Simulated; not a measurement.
# Graphene/graphane periodic stack (74 atoms) under strain, part 3 of 3

How stiff is graphene/graphane periodic stack (74 atoms)?

Kohn-Sham DFT, PBEsol, PAW (set soft_2), plane waves.

So far. Step 10 (Stretched by 1 % along x): The relaxation converged after 2 steps, 1.6e-5 eV below its start, with a largest force component of 0.041 eV/Å. Step 10 (Stretched by 1 % along x): Stretched by 1 % along x: the energy stands 0.119 eV above that of the reference, at a pressure of -2.64 GPa.

## 11. Compressed by 1 % along x

The relaxed cell is strained along x alone, which gives the stiffness along x and its coupling to y and z.

Input file input.yaml:

```yaml
crystal:
  lattice:
    - [8.73016, 0.0, 0.00296]
    - [-4.36508, 7.63692, -0.00202]
    - [0.00276, -0.00059, 8.73282]
  atoms:
    [... the 74 atom lines of step 4 ...]
kpoints:
  mp_grid: { grid: [3, 3, 2] }
hamiltonian:
  xc: pbesol
scf:
  occupations: { method: fermi_dirac, width: 0.05 }
output:
  forces: true
  eigenvalues: true
  stress: true
relax:
  f_tol: 0.05
  max_steps: 70
```

The run is started by

```console
$ dft run input.yaml --threads 8 --pin off --max-ram 15872MiB --backend cpu --events-out ev --progress --plain --runs-dir out
```

Numbers of over 12 decimals in the logs are rounded to 6 here.

What it wrote:

```text
[...]
Crystal: 74 atoms, lattice volume = 582.230 Å³
Basis set: ecut = 420 eV, 11427 PW (Γ), exchange–correlation on 120×120×120 points (8 copies of the dense FFT grid, shifted against one another)
Bands: 186, of which v1, the nominal top of the filled ones, is band 112 counted from 1 (111 counted from 0)
Symmetry: 1 space group operations
[...]
k-points: 10 of 18 (time reversal used)
[...]
SCF iter   1: F=—  HF=-12716.254914 eV  |F-HF|=—  |Δ(HF+E_count)|=         —  Δρ=5.68e-3  dr2=7.93e-1  ethr=1.77e-3  ⟨swp⟩=6.0  Hψ=8408  notcnv=0  defer=242
[...]
SCF iter   6: F=—  HF=-12715.906888 eV  |F-HF|=—  |Δ(HF+E_count)|=   9.70e-5  Δρ=6.27e-5  dr2=1.02e-4  ethr=1.97e-7  ⟨swp⟩=2.0  Hψ=2193  notcnv=0  defer=662
SCF iter   7: F=-12715.906841 eV  HF=-12715.906867 eV  |F-HF|=2.56e-5  |Δ(HF+E_count)|=   2.18e-5  Δρ=3.00e-5  dr2=2.88e-5  ethr=2.79e-8  ⟨swp⟩=20.3  Hψ=14319  notcnv=0
SCF 1 converged in 7 iterations: F = -12715.906841 eV  dr2 = 2.88e-5
[...]
relax step   1: F+E_penalty+E_count = -12715.90684102 eV  Δ(F+E_penalty+E_count) = +0.000e0 eV  max|allowed force component| = 5.997e-2 eV/Å  Δτ_max = 0.0000 Å  (7 SCF iters, dr2 threshold 6.25e-5 eV, accepted)
[...]
SCF iter   1: F=—  HF=-12715.907810 eV  |F-HF|=—  |Δ(HF+E_count)|=         —  Δρ=2.76e-4  dr2=2.43e-4  ethr=1.04e-7  ⟨swp⟩=2.0  Hψ=5047  notcnv=0  defer=229
[...]
SCF iter   4: F=—  HF=-12715.907954 eV  |F-HF|=—  |Δ(HF+E_count)|=   2.03e-7  Δρ=5.80e-6  dr2=4.62e-7  ethr=4.46e-11  ⟨swp⟩=11.8  Hψ=9512  notcnv=0
SCF iter   5: F=-12715.907954 eV  HF=-12715.907954 eV  |F-HF|=1.38e-8  |Δ(HF+E_count)|=   1.28e-7  Δρ=1.42e-6  dr2=1.81e-8  ethr=4.46e-11  ⟨swp⟩=3.0  Hψ=5681  notcnv=0
SCF 2 converged in 5 iterations: F = -12715.907954 eV  dr2 = 1.81e-8
relax step   2: F+E_penalty+E_count = -12715.90795415 eV  Δ(F+E_penalty+E_count) = -1.113e-3 eV  max|allowed force component| = 2.838e-2 eV/Å  Δτ_max = 0.0019 Å  (5 SCF iters, accepted)
SCF converged after 5 iterations
Free energy (F): -12715.907954 eV
[...]
Internal energy: -12715.884647 eV  (E = F + TS)
E sigma→0 (E₀):  -12715.896301 eV
Entropy (-TS):   -0.023307 eV (-0.315 meV/atom)
Fermi energy:    4.605241 eV
[...]
Σ components = -12715.907954   (vs F -12715.907954, Δ=0.00e0)
--- Forces (eV/Å), atoms counted from 1 ---
  atom   1  C      0.01731684    -0.01773684     0.00031763
  atom   2  C     -0.01701133     0.01812105     0.00031336
  atom   3  C      0.01687116    -0.01691739    -0.00007016
  atom   4  C     -0.01518948     0.01693349    -0.00004524
[...]
atom  74  H      0.00169865    -0.00000737     0.00205444
  max |Σ_I F_I| component: 5.48e-6 eV/Å
--- Stress (GPa, compression-positive) ---
        6.929637       0.004390       0.028516
        0.004389       1.352260      -0.000139
        0.028518      -0.000139       0.009497
  P = ⅓ Tr σ = 2.7638 GPa (27.638 kbar)
--- Band table (eV; the first three rows and the last of 10) ---
[...]
--- Relaxed structure (2 steps of the walk, 2 accepted, 0 SCFs on fresh bases) ---
  F+E_penalty+E_count = -12715.90795415 eV   max|allowed force component| = 2.838e-2 eV/Å
  atoms:
    - { symbol: C, position: [0.256408, 0.897374, 0.999471] }
    - { symbol: C, position: [0.205116, 0.717913, 0.999342] }
    - { symbol: C, position: [0.333336, 0.666604, 0.999056] }
    - { symbol: C, position: [0.282038, 0.487141, 0.998925] }
[...]
- { symbol: H, position: [0.933887, 0.420510, 0.345461] }
```

The job ended after 60 s (8 threads of Arm Neoverse V1, shared host; peak memory 4.1 GiB).

The relaxation converged after 2 steps, 0.00111 eV below its start, with a largest force component of 0.028 eV/Å.

Compressed by 1 % along x: the energy stands 0.125 eV above that of the reference, at a pressure of 2.76 GPa.

## 12. Sheared by 2 % in xy

A shear of the relaxed cell gives the modulus that volume changes can't reach.

input.yaml, the sections that differ from step 11:

```yaml
crystal:
  lattice:
    - [8.81834, 0.08818, 0.00296]
    - [-4.3328, 7.59283, -0.00202]
    - [0.00278, -0.00056, 8.73282]
  atoms:
    [... the 74 atom lines of step 4 ...]
# kpoints, hamiltonian, scf, output, relax: as in step 11
```

What it wrote:

```text
[...]
Crystal: 74 atoms, lattice volume = 588.053 Å³
Basis set: ecut = 420 eV, 11523 PW (Γ), exchange–correlation on 120×120×120 points (8 copies of the dense FFT grid, shifted against one another)
Bands: 186, of which v1, the nominal top of the filled ones, is band 112 counted from 1 (111 counted from 0)
Symmetry: 1 space group operations
[...]
k-points: 10 of 18 (time reversal used)
[...]
SCF iter   1: F=—  HF=-12716.178286 eV  |F-HF|=—  |Δ(HF+E_count)|=         —  Δρ=5.63e-3  dr2=7.94e-1  ethr=1.77e-3  ⟨swp⟩=6.0  Hψ=8406  notcnv=0  defer=240
[...]
SCF iter   6: F=-12715.829729 eV  HF=-12715.829723 eV  |F-HF|=5.62e-6  |Δ(HF+E_count)|=   1.07e-6  Δρ=5.06e-5  dr2=2.00e-5  ethr=2.79e-8  ⟨swp⟩=21.0  Hψ=15710  notcnv=0
SCF 1 converged in 6 iterations: F = -12715.829729 eV  dr2 = 2.00e-5
[...]
relax step   1: F+E_penalty+E_count = -12715.82972861 eV  Δ(F+E_penalty+E_count) = +0.000e0 eV  max|allowed force component| = 9.779e-2 eV/Å  Δτ_max = 0.0000 Å  (6 SCF iters, dr2 threshold 6.25e-5 eV, accepted)
[...]
SCF iter   5: F=-12715.832534 eV  HF=-12715.832534 eV  |F-HF|=2.50e-8  |Δ(HF+E_count)|=   2.57e-7  Δρ=3.46e-6  dr2=8.53e-8  ethr=4.46e-11  ⟨swp⟩=11.2  Hψ=9136  notcnv=0
SCF 2 converged in 5 iterations: F = -12715.832534 eV  dr2 = 8.53e-8
relax step   2: F+E_penalty+E_count = -12715.83253383 eV  Δ(F+E_penalty+E_count) = -2.805e-3 eV  max|allowed force component| = 4.964e-2 eV/Å  Δτ_max = 0.0036 Å  (5 SCF iters, accepted)
SCF converged after 5 iterations
Free energy (F): -12715.832534 eV
[...]
Internal energy: -12715.820305 eV  (E = F + TS)
E sigma→0 (E₀):  -12715.826419 eV
Entropy (-TS):   -0.012229 eV (-0.165 meV/atom)
Fermi energy:    4.497138 eV
[...]
--- Forces (eV/Å), atoms counted from 1 ---
  atom   1  C      0.04834335     0.03924087     0.00019142
  atom   2  C     -0.04794157    -0.03873146     0.00012606
  atom   3  C      0.04796547     0.04045936    -0.00008565
  atom   4  C     -0.04562332    -0.03969604    -0.00016658
  atom   5  C      0.04727784     0.03979737     0.00013752
  atom   6  C     -0.04964392    -0.04038907    -0.00011322
  atom   7  C      0.04735087     0.03881475    -0.00014610
  atom   8  C     -0.04812475    -0.03966677    -0.00018432
  atom   9  C      0.04765034     0.04079916    -0.00014702
  atom  10  C     -0.04858854    -0.03883157     0.00001118
  atom  11  C      0.04937002     0.03918964     0.00001129
  atom  12  C     -0.04929759    -0.04003317    -0.00010737
  atom  13  C      0.04771548     0.03974655    -0.00016069
  atom  14  C     -0.04663123    -0.04130795    -0.00038159
[...]
atom  73  H      0.00021220    -0.00331831    -0.00173127
  atom  74  H     -0.00008734     0.00337054     0.00145104
  max |Σ_I F_I| component: 7.57e-5 eV/Å
--- Stress (GPa, compression-positive) ---
        0.136086      -5.631370      -0.003713
       -5.631371       0.101209       0.037456
       -0.003711       0.037456       0.019300
  P = ⅓ Tr σ = 0.0855 GPa (0.855 kbar)
--- Band table (eV; the first three rows and the last of 10) ---
[...]
--- Relaxed structure (2 steps of the walk, 2 accepted, 0 SCFs on fresh bases) ---
  F+E_penalty+E_count = -12715.83253383 eV   max|allowed force component| = 4.964e-2 eV/Å
  atoms:
    - { symbol: C, position: [0.256486, 0.897447, 0.999457] }
    - { symbol: C, position: [0.205092, 0.717884, 0.999319] }
    - { symbol: C, position: [0.333412, 0.666675, 0.999047] }
    - { symbol: C, position: [0.282013, 0.487112, 0.998902] }
[...]
- { symbol: H, position: [0.933866, 0.420054, 0.345556] }
```

Run time: 57 s. Hardware: 8 threads; peak memory 4.1 GiB.

The relaxation converged after 2 steps, 0.00281 eV below its start, with a largest force component of 0.050 eV/Å.

Sheared by 2 % in xy: the energy stands 0.200 eV above that of the reference, at a pressure of 0.0855 GPa.

## 13. Pressure against volume

Atoms are relaxed at each volume, in the scaled cell.

```
volume change (%)  volume (Å³/atom)  energy change (meV/atom)  pressure (GPa)  largest move on relaxing (Å)  bonds
              -10             7.153                     51.92           22.56                          0.10     99
               -6             7.471                     17.56           12.37                          0.03     99
               -3             7.709                      4.15            5.76                          0.02     99
               +0             7.947                      0.00            0.01                             -     99
               +3             8.186                      3.77           -5.00                          0.02     99
               +6             8.424                     14.59           -9.36                          0.03     99
```

## 14. Uniaxial strain and shear

Stress (GPa, compression positive) less that of the relaxed cell, atoms relaxed:

```csv
strain,xx,yy,zz,xy,energy change (meV/atom)
stretched by 1 % along x,-6.563,-1.246,-0.113,0.004,1.61
compressed by 1 % along x,6.924,1.348,0.004,0.004,1.69
sheared by 2 % in xy,0.131,0.097,0.014,-5.631,2.71
```

## 15. Outcome

The bulk modulus, from the slope of pressure against ln V over the three points nearest the relaxed volume, is 179 GPa; a quadratic over all points gives a pressure derivative of about 3.6. In the Cartesian axes of the cell, finite differences give C11 = 674, C12 = 130, C13 = 5.88 and C66 = 282 GPa (the shear of 2 % is the engineering strain, εxy = 0.01).

Caveats: Strains are finite and relaxations stop at the force tolerance of the input, which can leave moduli too stiff; they are those of a static cell at zero temperature. Volumes are changed with the cell's shape held, so in an anisotropic solid the modulus lies over the one under free hydrostatic load; in a stack of weakly bound layers it follows the stiffness within the layers and can be several times the hydrostatic modulus. The program notes that the SCF threshold of the relaxations is loose for the stress. The reference functional has no dispersion term, which matters for the binding between molecules or layers.

The DFT runs together took 16 min of wall time.

[Logs are printed without paths, hosts, clocks, repeated set-up lines and the standing remarks that a program may print on its own settings, such as how far it seeks lower states.]

[Hosts, paths, dates, database ids (printed as entryN), source tags and the programs' standing remarks are cut or masked in the printed files.]
